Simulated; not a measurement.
# Dielectric response of RbCl (001) films, part 3 of 6

Aim: the electronic and static ε of rocksalt RbCl (001) from films of several thicknesses in a field.

Plane-wave DFT, PBE, built-in PAW (the session's first sound run).

So far. Step 6 (Response with the atoms held, 6 atoms, units 3): The induced dipole is that of a conductor 5.83 Å thick. Step 7 (Relaxing in the field, 6 atoms, field 0.05 V/Å): The dipole is 0.0570 e·Å, and the gap on the mesh 4.738 eV.

### 8. Relaxing in the field, 6 atoms, field -0.05 V/Å

The opposite sign, again from the field-free geometry; the difference of the two cancels what relaxes without a field.

input.yaml reads:

```yaml
crystal:
  lattice:
    - [4.65276262, 0.0, 0.0]
    - [0.0, 4.65276262, 0.0]
    - [0.0, 0.0, 24.58]
  atoms:
    - { symbol: Rb, position: [0.5, 0.5, 0.3643858279] }
    - { symbol: Cl, position: [0.0, 0.0, 0.363530366] }
    - { symbol: Rb, position: [0.0, 0.0, 0.5000000012] }
    - { symbol: Cl, position: [0.5, 0.5, 0.4999999992] }
    - { symbol: Rb, position: [0.5, 0.5, 0.635614173] }
    - { symbol: Cl, position: [0.0, 0.0, 0.6364696327] }
kpoints:
  mp_grid: { grid: [6, 6, 1] }
hamiltonian:
  xc: pbe
scf:
  occupations: { method: fixed }
  convergence: { dr2_threshold: 1.0e-10 }
efield:
  axis: 3
  dipole_correction: true
  ramp_position: 0.97
  ramp_width: 0.06
  amplitude: -0.05
relax:
  f_tol: 0.0006
  max_steps: 70
output:
  write_potential: true
  write_density: true
  volumetric_format: npy
```

Launch:

```sh
$ dft run input.yaml --threads 4 --pin off --max-ram 8192MiB --backend cpu --events-out ev --progress --plain --runs-dir out
```

Numbers of over 12 decimals in the logs are rounded to 6 here.

Output:

```text
[...]
Crystal: 6 atoms, lattice volume = 532.113 Å³
Basis set: ecut = 420 eV, 10395 PW (Γ), exchange–correlation on 64×64×360 points (8 copies of the dense FFT grid, shifted against one another)
Bands: 30, of which v1, the nominal top of the filled ones, is band 24 counted from 1 (23 counted from 0)
Symmetry: 8 space group operations
k-points: 10 of 36
[...]
--- Relaxed structure (4 steps of the walk, 4 accepted, 0 SCFs on fresh bases) ---
  F+E_penalty+E_count = -13052.01139978 eV   max|allowed force component| = 1.044e-4 eV/Å
  atoms:
    - { symbol: Rb, position: [0.5, 0.5, 0.363967] }
    - { symbol: Cl, position: [0, 0.0, 0.363935] }
    - { symbol: Rb, position: [0, 0.0, 0.499878] }
    - { symbol: Cl, position: [0.5, 0.5, 0.500081] }
    - { symbol: Rb, position: [0.5, 0.5, 0.635235] }
    - { symbol: Cl, position: [0, 0.0, 0.636904] }
[key lines of the parts left out:]
SCF converged after 4 iterations
Free energy (F): -13052.011400 eV
Fermi energy:    -3.127930 eV
Dipole field:    D = -0.019379 V/Å  (p = -0.056987 e·Å, saw-weighted, corrected)
```

Run time: 12 s. Hardware: 4 threads of Arm Neoverse V1, shared host; peak memory 0.73 GiB.

Step by step:

```
step  energy less that of the first step (eV)  largest force component (eV/Å)
   1                                   0.0000                          0.0250
   2                                  -0.0005                          0.0104
   3                                  -0.0006                          0.0006
   4                                  -0.0006                          0.0001
```

Forces are held to the 8 operations that the run works with; a distortion that breaks them can't arise in this run.

The atoms that moved most (Å):

```
atom     dx     dy      dz  length
 Cl6  0.000  0.000   0.011   0.011
 Rb1  0.000  0.000  -0.010   0.010
 Cl2  0.000  0.000   0.010   0.010
 Rb5  0.000  0.000  -0.009   0.009
```

The relaxed structure:

```cif
data_structure
_symmetry_space_group_name_H-M 'P 1'
_symmetry_Int_Tables_number 1
_cell_length_a 4.6528
_cell_length_b 4.6528
_cell_length_c 24.5800
_cell_angle_alpha 90.000
_cell_angle_beta 90.000
_cell_angle_gamma 90.000
_cell_volume 532.11
loop_
_atom_site_label
_atom_site_type_symbol
_atom_site_fract_x
_atom_site_fract_y
_atom_site_fract_z
_atom_site_occupancy
Rb1 Rb 0.50000 0.50000 0.36397 1
Cl2 Cl 0.00000 0.00000 0.36393 1
Rb3 Rb 0.00000 0.00000 0.49988 1
Cl4 Cl 0.50000 0.50000 0.50008 1
Rb5 Rb 0.50000 0.50000 0.63524 1
Cl6 Cl 0.00000 0.00000 0.63690 1
```

The relaxation took 4 steps and lowered the energy by 5.5e-4 eV; the largest force on the free atoms ends at 1.0e-4 eV/Å.

The dipole is -0.0570 e·Å, and the gap on the mesh 4.738 eV.

### 9. Response with the atoms relaxed, 6 atoms, units 3

This step: plane-wave DFT, PBE, built-in PAW; response to a field along the normal, atoms relaxed.

The two relaxed runs give the static response.

Numbers from this step:

* equivalent conductor thickness p/(ε₀AE): 9.527 Å
* distance between the outer atoms: 6.710 Å

Local field over the applied field, running mean. From the potentials at -0.05 and 0.05 V/Å; running mean over 3.29 Å, taken twice. Local field over applied field against z:

z (Å), local field over applied field and a bar from the least value:
```
        4      0.991 ##############################
        5      0.963 #############################
        6      0.854 ##########################
        7      0.547 #################
        8      0.249 ########
        9     -0.025 
       10      0.056 ##
       11      0.160 #####
       12      0.268 #########
       13      0.211 #######
       14      0.114 ####
       15      0.025 #
       16      0.079 ###
       17      0.368 ############
       18      0.674 #####################
       19      0.949 #############################
       20      0.983 ##############################
```

The induced dipole is that of a conductor 9.53 Å thick.

### 10. Relaxing the film, 10 atoms, units 5

This step: plane-wave DFT, PBE, built-in PAW.

System of this step: RbCl (001), 5 units. The cell holds 10 atoms: 5 Rb and 5 Cl. Cell: a = 4.653 Å, b = 4.653 Å, c = 31.160 Å, α = 90.0°, β = 90.0°, γ = 90.0°. It derives from RbCl (rocksalt RbCl). Vacuum lies along c.

The next thickness, treated alike, so that differences show the interior and the faces cancel.

input.yaml reads:

```yaml
crystal:
  lattice:
    - [4.65276262, 0.0, 0.0]
    - [0.0, 4.65276262, 0.0]
    - [0.0, 0.0, 31.16]
  atoms:
    - { symbol: Rb, position: [0.5, 0.5, 0.2888318357] }
    - { symbol: Cl, position: [0.0, 0.0, 0.2888318357] }
    - { symbol: Rb, position: [0.0, 0.0, 0.3944159178] }
    - { symbol: Cl, position: [0.5, 0.5, 0.3944159178] }
    - { symbol: Rb, position: [0.5, 0.5, 0.5] }
    - { symbol: Cl, position: [0.0, 0.0, 0.5] }
    - { symbol: Rb, position: [0.0, 0.0, 0.6055840822] }
    - { symbol: Cl, position: [0.5, 0.5, 0.6055840822] }
    - { symbol: Rb, position: [0.5, 0.5, 0.7111681643] }
    - { symbol: Cl, position: [0.0, 0.0, 0.7111681643] }
kpoints:
  mp_grid: { grid: [6, 6, 1] }
hamiltonian:
  xc: pbe
scf:
  occupations: { method: fixed }
  convergence: { dr2_threshold: 1.0e-09 }
efield:
  axis: 3
  dipole_correction: true
  ramp_position: 0.97
  ramp_width: 0.06
relax:
  f_tol: 0.003
  max_steps: 100
output:
  write_potential: true
  write_density: true
  volumetric_format: npy
```

Output:

```text
[...]
Crystal: 10 atoms, lattice volume = 674.558 Å³
Basis set: ecut = 420 eV, 13161 PW (Γ), exchange–correlation on 64×64×432 points (8 copies of the dense FFT grid, shifted against one another)
Bands: 50, of which v1, the nominal top of the filled ones, is band 40 counted from 1 (39 counted from 0)
Symmetry: 8 space group operations
k-points: 10 of 36
[...]
- { symbol: Cl, position: [0.5, 0.5, 0.391763] }
    - { symbol: Rb, position: [0.5, 0.5, 0.500000] }
    - { symbol: Cl, position: [0, 0.0, 0.500000] }
    - { symbol: Rb, position: [3.5011739194118626e-18, 0.0, 0.608275] }
    - { symbol: Cl, position: [0.5, 0.5, 0.608237] }
    - { symbol: Rb, position: [0.5, 0.5, 0.715121] }
    - { symbol: Cl, position: [6.0195416471441986e-18, 0.0, 0.715794] }
[key lines of the parts left out:]
SCF converged after 6 iterations
Free energy (F): -21753.529150 eV
Fermi energy:    -2.244083 eV
Dipole field:    D = -0.000000 V/Å  (p = -0.000002 e·Å, saw-weighted, corrected)
Work function:   Φ+ = 6.0127 eV   Φ− = 6.0127 eV
```

It took 27 s on 4 threads; peak memory 1.1 GiB.

Step by step:

```
step  energy less that of the first step (eV)  largest force component (eV/Å)
   1                                   0.0000                          0.0590
   2                                  -0.0100                          0.0239
   3                                  -0.0135                          0.0041
   4                                  -0.0135                          0.0007
```

The run keeps the 8 symmetry operations that it works with, so distortions that break them were not tested.

The atoms that moved most (Å):

```
atom     dx     dy      dz  length
Cl10  0.000  0.000   0.144   0.144
 Cl2  0.000  0.000  -0.144   0.144
 Rb1  0.000  0.000  -0.123   0.123
 Rb9  0.000  0.000   0.123   0.123
 Rb3  0.000  0.000  -0.084   0.084
 Rb7  0.000  0.000   0.084   0.084
 Cl8  0.000  0.000   0.083   0.083
 Cl4  0.000  0.000  -0.083   0.083
```

The relaxation took 4 steps and lowered the energy by 0.014 eV; the largest force on the free atoms ends at 7.2e-4 eV/Å.

The gap is 4.78 eV, with the valence edge 6.01 eV and the conduction edge 1.23 eV under the upper vacuum level.

### 11. Single point on the relaxed film, 10 atoms, units 5

The next thickness, treated alike, so that differences show the interior and the faces cancel.

input.yaml, the sections that differ from step 10:

```yaml
crystal:
  lattice:
    - [4.65276262, 0.0, 0.0]
    - [0.0, 4.65276262, 0.0]
    - [0.0, 0.0, 31.16]
  atoms:
    - { symbol: Rb, position: [0.5, 0.5, 0.2848786393] }
    - { symbol: Cl, position: [0.0, 0.0, 0.2842055993] }
    - { symbol: Rb, position: [0.0, 0.0, 0.3917251206] }
    - { symbol: Cl, position: [0.5, 0.5, 0.3917634696] }
    - { symbol: Rb, position: [0.5, 0.5, 0.4999999935] }
    - { symbol: Cl, position: [0.0, 0.0, 0.5000000032] }
    - { symbol: Rb, position: [0.0, 0.0, 0.6082748663] }
    - { symbol: Cl, position: [0.5, 0.5, 0.6082365445] }
    - { symbol: Rb, position: [0.5, 0.5, 0.7151213548] }
    - { symbol: Cl, position: [0.0, 0.0, 0.7157944089] }
output:
  eigenvalues: true
  write_potential: true
  write_density: true
  volumetric_format: npy
  elf: true
# kpoints, hamiltonian, scf, efield: as in step 10
# relax: removed
```

Output:

```text
[...]
Crystal: 10 atoms, lattice volume = 674.558 Å³
Basis set: ecut = 420 eV, 13161 PW (Γ)
Bands: 50, of which v1, the nominal top of the filled ones, is band 40 counted from 1 (39 counted from 0)
Symmetry: 8 space group operations
k-points: 10 of 36
[...]
k-point 1: bands = [... 36 lower, -2.4006, -2.3539, -2.3163, -2.3157, 2.8715, 2.9879, 3.4684, 4.0355, ... 6 higher]
  k-point 2: bands = [... 36 lower, -2.4533, -2.4530, -2.4151, -2.3870, 3.6136, 3.6623, 4.2296, 4.7241, ... 6 higher]
  k-point 9: bands = [... 36 lower, -2.4020, -2.4020, -2.3593, -2.3226, 4.0017, 4.0017, 4.4279, 4.4279, ... 6 higher]
[key lines of the parts left out:]
SCF converged after 7 iterations
Free energy (F): -21753.529200 eV
Fermi energy:    -2.244147 eV
Dipole field:    D = -0.000001 V/Å  (p = -0.000002 e·Å, saw-weighted, corrected)
Work function:   Φ+ = 6.0127 eV   Φ− = 6.0127 eV
```

The job ended after 10 s (4 threads; peak memory 1.1 GiB).

The gap is 4.78 eV, with the valence edge 6.01 eV and the conduction edge 1.23 eV under the upper vacuum level.

### 12. Atoms held, 10 atoms, units 5, field 0.05 V/Å

input.yaml: that of step 11 with these lines changed.

```diff
@@ -22,3 +22,3 @@
   occupations: { method: fixed }
-  convergence: { dr2_threshold: 1.0e-09 }
+  convergence: { dr2_threshold: 1.0e-10 }
 efield:
@@ -28,4 +28,4 @@
   ramp_width: 0.06
+  amplitude: 0.05
 output:
-  eigenvalues: true
   write_potential: true
@@ -33,2 +33 @@
   volumetric_format: npy
-  elf: true
```

Output:

```text
[...]
Crystal: 10 atoms, lattice volume = 674.558 Å³
Basis set: ecut = 420 eV, 13161 PW (Γ)
Bands: 50, of which v1, the nominal top of the filled ones, is band 40 counted from 1 (39 counted from 0)
Symmetry: 8 space group operations
k-points: 10 of 36
[...]
k-point 0: bands = [... 36 lower, -2.3362, -2.2628, -2.1006, -2.1006, 2.4367, 2.7660, 3.1721, 3.6823, ... 6 higher]
  k-point 1: bands = [... 36 lower, -2.4080, -2.2760, -2.2475, -2.1716, 2.7396, 3.0899, 3.4628, 3.9520, ... 6 higher]
  k-point 2: bands = [... 36 lower, -2.5323, -2.4834, -2.3082, -2.2646, 3.4234, 3.8364, 4.2132, 4.6138, ... 6 higher]
  k-point 9: bands = [... 36 lower, -2.4721, -2.2673, -2.2673, -2.2005, 3.9849, 3.9849, 4.4309, 4.4309, ... 6 higher]
[key lines of the parts left out:]
SCF converged after 11 iterations
Free energy (F): -21753.530642 eV
Fermi energy:    -2.100617 eV
Dipole field:    D = 0.015469 V/Å  (p = 0.057667 e·Å, saw-weighted, corrected)
```

Elapsed: 12 s, on 4 threads; peak memory 1.1 GiB; 46 s of CPU time.

The dipole is 0.0577 e·Å, and the gap on the mesh 4.537 eV.

### 13. Atoms held, 10 atoms, units 5, field -0.05 V/Å

input.yaml: that of step 12 with these lines changed.

```diff
@@ -28,3 +28,3 @@
   ramp_width: 0.06
-  amplitude: 0.05
+  amplitude: -0.05
 output:
```

Output:

```text
[...]
Crystal: 10 atoms, lattice volume = 674.558 Å³
Basis set: ecut = 420 eV, 13161 PW (Γ)
Bands: 50, of which v1, the nominal top of the filled ones, is band 40 counted from 1 (39 counted from 0)
Symmetry: 8 space group operations
k-points: 10 of 36
[...]
k-point 0: bands = [... 36 lower, -2.3362, -2.2628, -2.1006, -2.1006, 2.4367, 2.7660, 3.1721, 3.6823, ... 6 higher]
  k-point 1: bands = [... 36 lower, -2.4080, -2.2760, -2.2475, -2.1717, 2.7396, 3.0899, 3.4628, 3.9520, ... 6 higher]
  k-point 2: bands = [... 36 lower, -2.5323, -2.4834, -2.3082, -2.2646, 3.4234, 3.8364, 4.2132, 4.6138, ... 6 higher]
  k-point 9: bands = [... 36 lower, -2.4721, -2.2673, -2.2673, -2.2005, 3.9849, 3.9849, 4.4309, 4.4309, ... 6 higher]
[key lines of the parts left out:]
SCF converged after 11 iterations
Free energy (F): -21753.530642 eV
Fermi energy:    -2.100625 eV
Dipole field:    D = -0.015469 V/Å  (p = -0.057667 e·Å, saw-weighted, corrected)
```

Wall time 12 s (4 threads); peak memory 1.1 GiB.

The dipole is -0.0577 e·Å, and the gap on the mesh 4.537 eV.

### 14. Response with the atoms held, 10 atoms, units 5

This step: plane-wave DFT, PBE, built-in PAW; response to a field along the normal, atoms held.

Local field over the applied field, running mean. From the potentials at -0.05 and 0.05 V/Å; running mean over 3.29 Å, taken twice. Table of local field over applied field by z:

```
z (Å)  local field over applied field
  4.0                           0.962
  4.5                           0.988
  5.0                           0.970
  5.5                           0.936
  6.0                           0.884
  6.5                           0.814
  7.0                           0.735
  7.5                           0.653
  8.0                           0.577
  8.5                           0.514
  9.0                           0.469
  9.5                           0.443
 10.0                           0.431
 10.5                           0.428
 11.0                           0.428
 11.5                           0.429
 12.0                           0.431
 12.5                           0.433
 13.0                           0.434
 13.5                           0.435
 14.0                           0.436
 14.5                           0.436
 15.0                           0.436
 15.5                           0.436
 16.0                           0.436
 16.5                           0.436
 17.0                           0.436
 17.5                           0.436
 18.0                           0.435
 18.5                           0.433
 19.0                           0.432
 19.5                           0.430
 20.0                           0.428
 20.5                           0.428
 21.0                           0.430
 21.5                           0.438
 22.0                           0.459
 22.5                           0.497
 23.0                           0.555
 23.5                           0.628
 24.0                           0.708
 24.5                           0.790
 25.0                           0.863
 25.5                           0.921
 26.0                           0.961
 26.5                           0.983
```

The induced dipole is that of a conductor 9.64 Å thick.

### 15. Relaxing in the field, 10 atoms, units 5, field 0.05 V/Å

This step: plane-wave DFT, PBE, built-in PAW.

The same pair of relaxations in the field for this thickness.

input.yaml: that of step 13 with these lines changed.

```diff
@@ -28,3 +28,6 @@
   ramp_width: 0.06
-  amplitude: -0.05
+  amplitude: 0.05
+relax:
+  f_tol: 0.0006
+  max_steps: 70
 output:
```

Output:

```text
[...]
Crystal: 10 atoms, lattice volume = 674.558 Å³
Basis set: ecut = 420 eV, 13161 PW (Γ), exchange–correlation on 64×64×432 points (8 copies of the dense FFT grid, shifted against one another)
Bands: 50, of which v1, the nominal top of the filled ones, is band 40 counted from 1 (39 counted from 0)
Symmetry: 8 space group operations
k-points: 10 of 36
[...]
- { symbol: Rb, position: [1.6493782389998553e-19, 0.0, 0.391852] }
    - { symbol: Cl, position: [0.5, 0.5, 0.391627] }
    - { symbol: Rb, position: [0.5, 0.5, 0.500208] }
    - { symbol: Cl, position: [-2.6790528336750437e-19, 0.0, 0.499794] }
    - { symbol: Rb, position: [1.987019066812811e-19, 0.0, 0.608428] }
    - { symbol: Cl, position: [0.5, 0.5, 0.608126] }
    - { symbol: Rb, position: [0.5, 0.5, 0.715447] }
    - { symbol: Cl, position: [-3.7407635766926866e-19, 0.0, 0.715507] }
[key lines of the parts left out:]
SCF converged after 6 iterations
Free energy (F): -21753.531411 eV
Fermi energy:    -2.200537 eV
Dipole field:    D = 0.024272 V/Å  (p = 0.090484 e·Å, saw-weighted, corrected)
```

Wall time 22 s (4 threads); peak memory 1 GiB; 87 s of CPU time.

Relaxation path:

```
step  energy less that of the first step (eV)  largest force component (eV/Å)
   1                                   0.0000                          0.0252
   2                                  -0.0008                          0.0082
   3                                  -0.0008                          0.0005
```

The run keeps the 8 symmetry operations that it works with, so distortions that break them were not tested.

The atoms that moved most (Å):

```
atom     dx     dy      dz  length
 Cl2  0.000  0.000  -0.010   0.010
 Rb9  0.000  0.000   0.010   0.010
Cl10  0.000  0.000  -0.009   0.009
 Rb1  0.000  0.000   0.008   0.008
 Rb5  0.000  0.000   0.006   0.006
 Cl6  0.000  0.000  -0.006   0.006
```

Final coordinates:

```cif
data_structure
_symmetry_space_group_name_H-M 'P 1'
_symmetry_Int_Tables_number 1
_cell_length_a 4.6528
_cell_length_b 4.6528
_cell_length_c 31.1600
_cell_angle_alpha 90.000
_cell_angle_beta 90.000
_cell_angle_gamma 90.000
_cell_volume 674.56
loop_
_atom_site_label
_atom_site_type_symbol
_atom_site_fract_x
_atom_site_fract_y
_atom_site_fract_z
_atom_site_occupancy
Rb1 Rb 0.50000 0.50000 0.28513 1
Cl2 Cl 0.00000 0.00000 0.28388 1
Rb3 Rb 0.00000 0.00000 0.39185 1
Cl4 Cl 0.50000 0.50000 0.39163 1
Rb5 Rb 0.50000 0.50000 0.50021 1
Cl6 Cl 0.00000 0.00000 0.49979 1
Rb7 Rb 0.00000 0.00000 0.60843 1
Cl8 Cl 0.50000 0.50000 0.60813 1
Rb9 Rb 0.50000 0.50000 0.71545 1
Cl10 Cl 0.00000 0.00000 0.71551 1
```

The relaxation took 3 steps and lowered the energy by 8.2e-4 eV; the largest force on the free atoms ends at 5.1e-4 eV/Å.

The dipole is 0.0905 e·Å, and the gap on the mesh 4.714 eV.

(Continued in part 4 of 6.)

[Logs are printed without paths, hosts, clocks, repeated set-up lines and the standing remarks that a program may print on its own settings, such as how far it seeks lower states.]

[Hosts, paths, dates, database ids (printed as entryN), source tags and the programs' standing remarks are cut or masked in the printed files.]

[Maps of the electrostatic potential energy from the program leave out the sawtooth potential of an applied field or a dipole correction, so their vacuum need not be flat; planar profiles and work functions include it.]
